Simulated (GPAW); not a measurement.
zinc-blende (ZnS)₁₋ₓ(ZnSe)ₓ at x = 1: the Zn K absorption edge. Symmetry: F-43m, No. 216, cubic system. Conventional cell: a = 5.668 Å, b = 5.668 Å, c = 5.668 Å, α = 90.00°, β = 90.00°, γ = 90.00°. Nearest to Zn lie 4 Se at 2.45 Å. Nearest to Se lie 4 Zn at 2.45 Å. 16-atom zinc-blende cell, 8 of 8 S sites taken by Se at random, lattice constants typed for the ends and interpolated (Vegard). Farther neighbours and most contacts between anions are not listed. The calculation used X-ray absorption from dipole matrix elements to empty bands, plane-wave PAW LDA (and 1 further level or step) in GPAW 26.7.0, with absorber element Zn, edge K, core hole XCH, cutoff 400 eV, 3×3×3 k-mesh, smearing width 0.04 eV, charge keyword -1 e, hole distance 8.016 Å, k mesh spectrum 4×4×4, empty bands 186, core width tabulated 1.67 eV in one of its runs. The absorber and edge are Zn K, atom 1 of the ground-state input (counted from 1) and the surroundings are 4 Se at 2.45 Å (tetrahedral). The highest intensity below 24 eV is 5.2 eV above the zero, height 2.08. The photon energy of the zero, with the added terms is 9642.2 eV (raw 9673.1 eV; LDA puts this hole about 19 eV below PBE, itself good to a few eV). It took 3 runs, 2.5 min in all on 4 MPI ranks of Intel Xeon at 2.60GHz (Ice Lake), shared host (the runs of this entry). The Zn K edge of atom 1, with 4 Se at 2.45 Å (tetrahedral), has its highest intensity of the first 24 eV at 5.2 eV above the zero, near 9647 eV in photon energy (LDA puts this hole about 19 eV below PBE, itself good to a few eV), 2.1 times the mean level of the first 20 eV (Gaussian full width 1.67 eV up to 4 eV, rising linearly to 3.5 eV at 25 eV). The script folds with a Gaussian, whereas the core hole's own line is a Lorentzian, so the onset is too steep and the first peak too high.

[Hosts, paths, dates, database ids (printed as entryN), source tags and the programs' standing remarks are cut or masked in the printed files.]

[Lists of maxima count a maximum above −3 eV only where it reaches 4 % of the highest in the window and stands out from its surroundings by 2 % of it (1.5 % where it reaches 55 %); shoulders and weaker maxima are passed over, and of the rest the first, up to two pre-edge ones and the few strongest are named.]
